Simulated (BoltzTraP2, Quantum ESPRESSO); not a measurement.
# Strain and the band edges of CsH (invented, NiAs type)

Aim: how do the band edges of CsH (invented, NiAs type) move and split under small strains? The cell was relaxed beforehand at this level; its volume lies 5.4 % over that of the starting entry.

Method: DFT PBEsol, scalar-relativistic, plane waves, PseudoDojo norm-conserving pseudopotentials, in Quantum ESPRESSO 7.5.

### 1. The structure

Symmetry: P6_3/mmc, No. 194, hexagonal system. Conventional cell: a = 4.280 Å, b = 4.280 Å, c = 7.678 Å, α = 90.00°, β = 90.00°, γ = 120.00°. Nearest to Cs lie 6 H at 3.13 Å. Nearest to H lie 6 Cs at 3.13 Å. Farther neighbours are not listed.

As a file:

```cif
data_structure
_symmetry_space_group_name_H-M 'P 1'
_symmetry_Int_Tables_number 1
_cell_length_a 4.2799
_cell_length_b 4.2799
_cell_length_c 7.6785
_cell_angle_alpha 90.000
_cell_angle_beta 90.000
_cell_angle_gamma 120.000
_cell_volume 121.80
loop_
_atom_site_label
_atom_site_type_symbol
_atom_site_fract_x
_atom_site_fract_y
_atom_site_fract_z
_atom_site_occupancy
Cs1 Cs 0.00000 0.00000 0.00000 1
Cs2 Cs 0.00000 0.00000 0.50000 1
H3 H 0.33333 0.66667 0.25000 1
H4 H 0.66667 0.33333 0.75000 1
```

### 2. Ground state

The self-consistent density of the unstrained cell, on which its band runs build.

Input file scf.in:

```
&control
   calculation = 'scf'
   prefix = 'x'
   outdir = './tmp'
   pseudo_dir = './pseudo'
   tprnfor = .true.
   tstress = .true.
/
&system
   ibrav = 0
   nat = 4
   ntyp = 2
   ecutwfc = 72.0
   occupations = 'fixed'
   nbnd = 12
/
&electrons
   conv_thr = 1.0d-12
   mixing_beta = 0.7
   electron_maxstep = 100
/
ATOMIC_SPECIES
 Cs    132.9055  Cs.upf
 H       1.0080  H.upf
CELL_PARAMETERS angstrom
     4.279858540    0.000000000    0.000000000
    -2.139929270    3.706466221    0.000000000
     0.000000000    0.000000000    7.678451730
ATOMIC_POSITIONS crystal
 Cs     0.000000000   0.000000000   0.000000000
 Cs     0.000000000   0.000000000   0.500000000
 H      0.333333333   0.666666667   0.250000000
 H      0.666666667   0.333333333   0.750000000
K_POINTS automatic
 6 6 4 0 0 0
```

Launch:

```
$ OMP_NUM_THREADS=1 mpirun -n 4 pw.x -nk 4 -in scf.in > scf.out
```

Log:

```text
Program PWSCF v.7.5

     This program is part of the open-source Quantum ESPRESSO suite
     for quantum simulation of materials; please cite
         "P. Giannozzi et al., J. Phys.:Condens. Matter 21 395502 (2009);
         "P. Giannozzi et al., J. Phys.:Condens. Matter 29 465901 (2017);
         "P. Giannozzi et al., J. Chem. Phys. 152 154105 (2020);
     in publications or presentations arising from this work. More details at

     Message from routine setup:
[...]
Total force =     0.000000     Total SCF correction =     0.000000

     Computing stress (Cartesian axis) and pressure

          total   stress  (Ry/bohr**3)                   (kbar)     P=        0.05
   0.00000008  -0.00000000   0.00000000            0.01       -0.00        0.00
  -0.00000000   0.00000008   0.00000000           -0.00        0.01        0.00
   0.00000000   0.00000000   0.00000081            0.00        0.00        0.12

     Writing all to output data dir ./tmp/x.save/ :
     XML data file, charge density, pseudopotentials, collected wavefunctions

   JOB DONE.
[key lines of the parts left out:]
!    total energy              =     -95.82855021 Ry
convergence has been achieved in  11 iterations
```

The job ended after 15 s (4 MPI ranks of Arm Neoverse V2, shared host; peak memory 0.12 GiB).

Numbers from this step:

| Item | Value |
| --- | --- |
| free energy | -1303.8138 eV |
| energy per atom | -325.9535 eV |
| volume per atom | 30.45 Å³ |
| pressure | 0.004667 GPa |
| gap on the ground-state mesh | 2.000 eV |

At this level the gap is 2.00 eV on the k-mesh of the self-consistent run, which can miss the band edges.

### 3. Curvature at the band edges

Central differences along 13 directions give the curvature at each extremum. Two step lengths are used, which the caption names.

Input file bands.in:

```
&control
  verbosity = 'high'
   calculation = 'bands'
   prefix = 'x'
   outdir = './tmp'
   pseudo_dir = './pseudo'
/
&system
  nbnd = 20
   ibrav = 0
   nat = 4
   ntyp = 2
   ecutwfc = 72.0
   occupations = 'fixed'
/
&electrons
  diago_full_acc = .true.
  diago_thr_init = 1.0d-9
   conv_thr = 1.0d-12
   mixing_beta = 0.7
   electron_maxstep = 100
/
ATOMIC_SPECIES
 Cs    132.9055  Cs.upf
 H       1.0080  H.upf
CELL_PARAMETERS angstrom
     4.279858540    0.000000000    0.000000000
    -2.139929270    3.706466221    0.000000000
     0.000000000    0.000000000    7.678451730
ATOMIC_POSITIONS crystal
 Cs     0.000000000   0.000000000   0.000000000
 Cs     0.000000000   0.000000000   0.500000000
 H      0.333333333   0.666666667   0.250000000
 H      0.666666667   0.333333333   0.750000000
K_POINTS crystal
 212
   0.000000000 -0.500000000  0.000000000 1
   0.027246426 -0.513623213  0.000000000 1
   0.000000000 -0.476403903  0.000000000 1
   0.000000000 -0.500000000  0.048882542 1
   0.019266132 -0.492948106  0.000000000 1
   0.019266132 -0.526318026  0.000000000 1
   0.019266132 -0.509633066  0.034565177 1
   0.019266132 -0.509633066 -0.034565177 1
      [... 204 more points cut here ...]
```

Launch:

```
$ OMP_NUM_THREADS=1 mpirun -n 4 pw.x -nk 4 -in bands.in > bands.out
```

Log:

```text
[banner, memory and clock lines left out]
Program PWSCF v.7.5

     Atomic positions and unit cell read from directory:
     ./tmp/x.save/

     Message from routine setup:
     using ibrav=0 with symmetry is DISCOURAGED, use correct ibrav instead

     G-vector sticks info

     bravais-lattice index     =            0
     lattice parameter (alat)  =       8.0878  a.u.
     unit-cell volume          =     821.9771 (a.u.)^3
     number of atoms/cell      =            4
     number of atomic types    =            2
     number of electrons       =        20.00
[...]
10.9173  11.7362  12.3245  12.3297

          k = 0.0000-0.5501 0.0000 (  8490 PWs)   bands (ev):

[...]
10.9046  11.8173  12.1225  12.3581

          k = 0.0000-0.5774 0.0272 (  8482 PWs)   bands (ev):

[...]
10.9344  11.8352  12.0144  12.5847

     [... levels at further points cut ...]
          k = 0.0118-0.0118-0.0118 (  8448 PWs)   bands (ev):

   -17.8688 -17.7205  -5.4416  -4.2373  -4.2353  -4.0827  -4.0811  -3.9585
     1.8679   3.6058   6.1967   7.1784   8.6059   8.6186   9.5955   9.6075
     9.7657   9.7703   9.9536  10.6420

     XML data file, pseudopotentials, collected wavefunctions
```

It took 2.7 min on 4 MPI ranks; peak memory 0.09 GiB; 11 min of CPU time.

Numbers from this step:

```yaml
gap: 2.000 eV
least_direct_gap_at_the_extrema: 2.000 eV
```

Principal masses from central differences at 0.008 and 0.03 1/Å; none where several bands meet, where no mass tensor could be fitted or where the gap at the point is too small for a parabola; 0.04 and 0.08 1/Å away from Γ, where the plane-wave count jumps with k. Band extrema:

```csv
band,point,k1,k2,k3,valleys in the zone,degeneracy,E - E_VBM (eV),direct gap there (eV),m1 (m_e),m2 (m_e),m3 (m_e),DOS mass of one valley (m_e),conductivity mass (m_e),non-parabolicity (1/eV)
conduction,M,0,-0.5,0,3,1,2,2,0.377,0.518,0.663,0.506,0.492,-
conduction,Γ,0,0,0,1,1,2.436,2.577,0.354,0.437,0.437,0.407,0.405,-
valence,M,0,-0.5,0,3,1,0,2,0.487,0.623,0.883,0.645,0.626,-
valence,Γ,0,0,0,1,1,-0.1414,2.577,0.427,0.879,0.879,0.691,0.65,-
```

The refined gap is 2.000 eV, within a few meV of the value on the ground-state mesh. Spin–orbit coupling is left out, and with these heavy atoms it can move the edges and change the masses.

### 4. Ground state of the strained cell: uniform, +1 %

Uniform scaling of the cell gives the volume potentials and the stiffness against it.

The cell differs from the one that the last finished run ended in (a 4.280 → 4.323 Å, b 4.280 → 4.323 Å, c 7.678 → 7.755 Å).

scf.in: that of step 2 with these lines changed.

```diff
@@ -17,3 +17,3 @@
 &electrons
-   conv_thr = 1.0d-12
+   conv_thr = 1.0d-10
    mixing_beta = 0.7
@@ -25,5 +25,5 @@
 CELL_PARAMETERS angstrom
-     4.279858540    0.000000000    0.000000000
-    -2.139929270    3.706466221    0.000000000
-     0.000000000    0.000000000    7.678451730
+     4.322657126    0.000000000    0.000000000
+    -2.161328563    3.743530883    0.000000000
+     0.000000000    0.000000000    7.755236247
 ATOMIC_POSITIONS crystal
```

Launch:

```
$ OMP_NUM_THREADS=1 mpirun -n 4 pw.x -nk 4 -in scf.in > scf.out
```

Log:

```text
[banner, memory and clock lines left out]
Program PWSCF v.7.5

     Message from routine setup:
     using ibrav=0 with symmetry is DISCOURAGED, use correct ibrav instead

     G-vector sticks info

     bravais-lattice index     =            0
     lattice parameter (alat)  =       8.1686  a.u.
     unit-cell volume          =     846.8838 (a.u.)^3
     number of atoms/cell      =            4
     number of atomic types    =            2
     number of electrons       =        20.00
[...]
atom    4 type  2   force =    -0.00000000   -0.00000000    0.00000000

     Total force =     0.000000     Total SCF correction =     0.000000

     Computing stress (Cartesian axis) and pressure

          total   stress  (Ry/bohr**3)                   (kbar)     P=       -2.90
  -0.00001753   0.00000000   0.00000000           -2.58        0.00        0.00
   0.00000000  -0.00001753   0.00000000            0.00       -2.58        0.00
   0.00000000   0.00000000  -0.00002412            0.00        0.00       -3.55

     XML data file, charge density, pseudopotentials, collected wavefunctions
[key lines of the parts left out:]
!    total energy              =     -95.82831402 Ry
convergence has been achieved in  10 iterations
```

Elapsed: 14 s, on 4 MPI ranks; peak memory 0.19 GiB; 55 s of CPU time.

The run ends at a pressure of -0.29 GPa.

### 5. Strained cell: uniform, +1 %

The levels at the band extrema in this cell.

Input file bands.in:

```
&control
  verbosity = 'high'
   calculation = 'bands'
   prefix = 'x'
   outdir = './tmp'
   pseudo_dir = './pseudo'
/
&system
  nbnd = 17
   ibrav = 0
   nat = 4
   ntyp = 2
   ecutwfc = 72.0
   occupations = 'fixed'
/
&electrons
  diago_full_acc = .true.
  diago_thr_init = 1.0d-9
   conv_thr = 1.0d-10
   mixing_beta = 0.7
   electron_maxstep = 100
/
ATOMIC_SPECIES
 Cs    132.9055  Cs.upf
 H       1.0080  H.upf
CELL_PARAMETERS angstrom
     4.322657126    0.000000000    0.000000000
    -2.161328563    3.743530883    0.000000000
     0.000000000    0.000000000    7.755236247
ATOMIC_POSITIONS crystal
 Cs     0.000000000   0.000000000   0.000000000
 Cs     0.000000000   0.000000000   0.500000000
 H      0.333333333   0.666666667   0.250000000
 H      0.666666667   0.333333333   0.750000000
K_POINTS crystal
 7
   0.500000000  0.500000000  0.000000000 1
   0.000000000  0.500000000  0.000000000 1
   0.500000000  0.000000000  0.000000000 1
   0.000000000  0.000000000  0.000000000 1
   0.500000000  0.500000000  0.000000000 1
   0.000000000  0.500000000  0.000000000 1
   0.500000000  0.000000000  0.000000000 1
```

Launch:

```
$ OMP_NUM_THREADS=1 mpirun -n 4 pw.x -nk 4 -in bands.in > bands.out
```

Log:

```text
[banner, memory and clock lines left out]
Program PWSCF v.7.5

     Atomic positions and unit cell read from directory:
     ./tmp/x.save/

     Message from routine setup:
     using ibrav=0 with symmetry is DISCOURAGED, use correct ibrav instead

     G-vector sticks info

     bravais-lattice index     =            0
     lattice parameter (alat)  =       8.1686  a.u.
     unit-cell volume          =     846.8838 (a.u.)^3
     number of atoms/cell      =            4
     number of atomic types    =            2
     number of electrons       =        20.00
[...]
k = 0.0000 0.5774 0.0000 (  8736 PWs)   bands (ev):

   -18.0107 -17.8835  -5.4242  -5.3579  -5.1322  -4.6949  -4.5337  -4.1328
[...]
10.5677

          k = 0.5000 0.2887 0.0000 (  8736 PWs)   bands (ev):

[...]
10.5677

          k = 0.0000 0.0000 0.0000 (  8739 PWs)   bands (ev):

[...]
9.5016

     [... levels at further points cut ...]
          k = 0.5000 0.2887 0.0000 (  8736 PWs)   bands (ev):

   -18.0107 -17.8835  -5.4242  -5.3579  -5.1322  -4.6949  -4.5337  -4.1328
     2.2481   3.5088   5.5654   6.9457   7.3615   8.3725   8.7724   9.9187
    10.5677

     XML data file, pseudopotentials, collected wavefunctions
```

Run time: 5.3 s. Hardware: 4 MPI ranks; peak memory 0.19 GiB.

From the highest filled level of the list; bands 1 to 10 are filled. Levels at the listed points:

```csv
k1,k2,k3,band 8 (eV),band 9 (eV),band 10 (eV),band 11 (eV),band 12 (eV),band 13 (eV)
0.5,0.5,0,-7.642,-1.261,0,2.057,3.437,3.853
0,0.5,0,-7.642,-1.261,0,2.057,3.437,3.853
0.5,0,0,-7.642,-1.261,0,2.057,3.437,3.853
0,0,0,-7.743,-1.828,-0.1391,2.433,3.464,4.869
0.5,0.5,0,-7.642,-1.261,0,2.057,3.437,3.853
0,0.5,0,-7.642,-1.261,0,2.057,3.437,3.853
0.5,0,0,-7.642,-1.261,0,2.057,3.437,3.853
```

### 6. Ground state of the strained cell: uniform, -1 %

The opposite sign, so that central differences cancel the even orders.

The cell differs from the one that the last finished run ended in (a 4.323 → 4.237 Å, b 4.323 → 4.237 Å, c 7.755 → 7.602 Å).

scf.in: that of step 4 with these lines changed.

```diff
@@ -25,5 +25,5 @@
 CELL_PARAMETERS angstrom
-     4.322657126    0.000000000    0.000000000
-    -2.161328563    3.743530883    0.000000000
-     0.000000000    0.000000000    7.755236247
+     4.237059955    0.000000000    0.000000000
+    -2.118529978    3.669401558    0.000000000
+     0.000000000    0.000000000    7.601667213
 ATOMIC_POSITIONS crystal
```

Launch:

```
$ OMP_NUM_THREADS=1 mpirun -n 4 pw.x -nk 4 -in scf.in > scf.out
```

Log:

```text
[banner, memory and clock lines left out]
Program PWSCF v.7.5

     Message from routine setup:
     using ibrav=0 with symmetry is DISCOURAGED, use correct ibrav instead

     G-vector sticks info

     bravais-lattice index     =            0
     lattice parameter (alat)  =       8.0069  a.u.
     unit-cell volume          =     797.5636 (a.u.)^3
     number of atoms/cell      =            4
     number of atomic types    =            2
     number of electrons       =        20.00
[...]
atom    4 type  2   force =     0.00000000   -0.00000000    0.00000000

     Total force =     0.000000     Total SCF correction =     0.000000

     Computing stress (Cartesian axis) and pressure

          total   stress  (Ry/bohr**3)                   (kbar)     P=        3.41
   0.00002002   0.00000000   0.00000000            2.94        0.00        0.00
   0.00000000   0.00002002   0.00000000            0.00        2.94        0.00
   0.00000000  -0.00000000   0.00002942            0.00       -0.00        4.33

     XML data file, charge density, pseudopotentials, collected wavefunctions
[key lines of the parts left out:]
!    total energy              =     -95.82825828 Ry
convergence has been achieved in  10 iterations
```

The job ended after 13 s (4 MPI ranks; peak memory 0.19 GiB; 53 s of CPU time).

The run ends at a pressure of 0.34 GPa.

### 7. Strained cell: uniform, -1 %

bands.in: that of step 5 with these lines changed.

```diff
@@ -26,5 +26,5 @@
 CELL_PARAMETERS angstrom
-     4.322657126    0.000000000    0.000000000
-    -2.161328563    3.743530883    0.000000000
-     0.000000000    0.000000000    7.755236247
+     4.237059955    0.000000000    0.000000000
+    -2.118529978    3.669401558    0.000000000
+     0.000000000    0.000000000    7.601667213
 ATOMIC_POSITIONS crystal
```

Launch:

```
$ OMP_NUM_THREADS=1 mpirun -n 4 pw.x -nk 4 -in bands.in > bands.out
```

Log:

```text
[banner, memory and clock lines left out]
Program PWSCF v.7.5

     Atomic positions and unit cell read from directory:
     ./tmp/x.save/

     Message from routine setup:
     using ibrav=0 with symmetry is DISCOURAGED, use correct ibrav instead

     G-vector sticks info

     bravais-lattice index     =            0
     lattice parameter (alat)  =       8.0069  a.u.
     unit-cell volume          =     797.5636 (a.u.)^3
     number of atoms/cell      =            4
     number of atomic types    =            2
     number of electrons       =        20.00
[...]
k = 0.0000 0.5774 0.0000 (  8228 PWs)   bands (ev):

   -17.5269 -17.3710  -5.0541  -4.9600  -4.7082  -4.1958  -4.0063  -3.5478
[...]
11.3594

          k = 0.5000 0.2887 0.0000 (  8228 PWs)   bands (ev):

[...]
11.3594

          k = 0.0000 0.0000 0.0000 (  8223 PWs)   bands (ev):

[...]
10.0529

     [... levels at further points cut ...]
          k = 0.5000 0.2887 0.0000 (  8228 PWs)   bands (ev):

   -17.5269 -17.3710  -5.0541  -4.9600  -4.7082  -4.1958  -4.0063  -3.5478
     2.5670   4.0077   5.9457   7.3807   7.8342   8.8555   9.3750  10.4876
    11.3594

     XML data file, pseudopotentials, collected wavefunctions
```

Wall time 4.8 s (4 MPI ranks); peak memory 0.19 GiB; 19 s of CPU time.

From the highest filled level of the list; bands 1 to 10 are filled. Levels at the listed points:

```csv
k1,k2,k3,band 8 (eV),band 9 (eV),band 10 (eV),band 11 (eV),band 12 (eV),band 13 (eV)
0.5,0.5,0,-7.556,-1.441,0,1.938,3.373,3.826
0,0.5,0,-7.556,-1.441,0,1.938,3.373,3.826
0.5,0,0,-7.556,-1.441,0,1.938,3.373,3.826
0,0,0,-7.677,-1.954,-0.1437,2.438,3.375,4.851
0.5,0.5,0,-7.556,-1.441,0,1.938,3.373,3.826
0,0.5,0,-7.556,-1.441,0,1.938,3.373,3.826
0.5,0,0,-7.556,-1.441,0,1.938,3.373,3.826
```

### 8. Ground state of the strained cell: along x, +1 %

A stretch along x gives the potentials and stresses for that axis.

The cell differs from the one that the last finished run ended in (a 4.237 → 4.323 Å, b 4.237 → 4.291 Å, c 7.602 → 7.678 Å, γ 120.0 → 120.2°).

Input file relax.in:

```
&control
   calculation = 'relax'
   prefix = 'x'
   outdir = './tmp'
   pseudo_dir = './pseudo'
   tprnfor = .true.
   tstress = .true.
   forc_conv_thr = 2.0d-05
   etot_conv_thr = 1.0d-07
   nstep = 40
/
&system
   ibrav = 0
   nat = 4
   ntyp = 2
   ecutwfc = 72.0
   occupations = 'fixed'
   nbnd = 12
/
&electrons
   conv_thr = 1.0d-10
   mixing_beta = 0.7
   electron_maxstep = 100
/
&ions
/
ATOMIC_SPECIES
 Cs    132.9055  Cs.upf
 H       1.0080  H.upf
CELL_PARAMETERS angstrom
     4.322657126    0.000000000    0.000000000
    -2.161328563    3.706466221    0.000000000
     0.000000000    0.000000000    7.678451730
ATOMIC_POSITIONS crystal
 Cs     0.000000000   0.000000000   0.000000000
 Cs     0.000000000   0.000000000   0.500000000
 H      0.333333333   0.666666667   0.250000000
 H      0.666666667   0.333333333   0.750000000
K_POINTS automatic
 6 6 4 0 0 0
```

Launch:

```
$ OMP_NUM_THREADS=1 mpirun -n 4 pw.x -nk 4 -in relax.in > relax.out
```

Log:

```text
[banner, memory and clock lines left out]
Program PWSCF v.7.5

     Message from routine setup:
     using ibrav=0 with symmetry is DISCOURAGED, use correct ibrav instead

     G-vector sticks info

     bravais-lattice index     =            0
     lattice parameter (alat)  =       8.1686  a.u.
     unit-cell volume          =     830.1969 (a.u.)^3
     number of atoms/cell      =            4
     number of atomic types    =            2
     number of electrons       =        20.00
[...]
bfgs converged in  11 scf cycles and  10 bfgs steps
     (criteria: energy <  1.0E-07 Ry, force <  2.0E-05 Ry/Bohr)

     End of BFGS Geometry Optimization

     Final energy             =     -95.8285064761 Ry

     File ./tmp/x.bfgs deleted, as requested
Begin final coordinates

ATOMIC_POSITIONS (crystal)
[...]
H                0.3345343588        0.6690687185        0.2500000000
H                0.6654656412        0.3309312815        0.7500000000
End final coordinates

     XML data file, charge density, pseudopotentials, collected wavefunctions
[key lines of the parts left out:]
!    total energy              =     -95.82850648 Ry
convergence has been achieved in   5 iterations
```

Run time: 1.8 min. Hardware: 4 MPI ranks; peak memory 0.19 GiB; 7.2 min of CPU time.

Relaxation path:

```csv
step,energy less that of the first step (eV),largest force (eV/Å)
1,0.0000,0.0073
2,0.0000,0.0072
3,0.0000,0.0070
4,0.0000,0.0068
5,0.0000,0.0065
6,0.0000,0.0060
7,0.0000,0.0054
8,0.0000,0.0043
9,-0.0001,0.0028
10,-0.0001,0.0005
11,-0.0001,0.0000
```

The relaxed structure:

```
Cs H
1.0
     4.32266    0.00000    0.00000
    -2.16133    3.70647    0.00000
     0.00000    0.00000    7.67845
Cs H
2 2
Direct
  0.00000 0.00000 0.00000
  0.00000 0.00000 0.50000
  0.33453 0.66907 0.25000
  0.66547 0.33093 0.75000
```

From the first step to the last the energy fell by 0.000 eV, and the largest move was 0.009 Å (H3 and 1 other atom alike).

(Part 1 of 2 ends here.)

[Launcher and loader lines and one remark on files are left out of these logs.]

[Logs are printed without paths, hosts, clocks, repeated set-up lines and the standing remarks that a program may print on its own settings, such as how far it seeks lower states.]

[Hosts, paths, dates, database ids (printed as entryN), source tags and the programs' standing remarks are cut or masked in the printed files.]
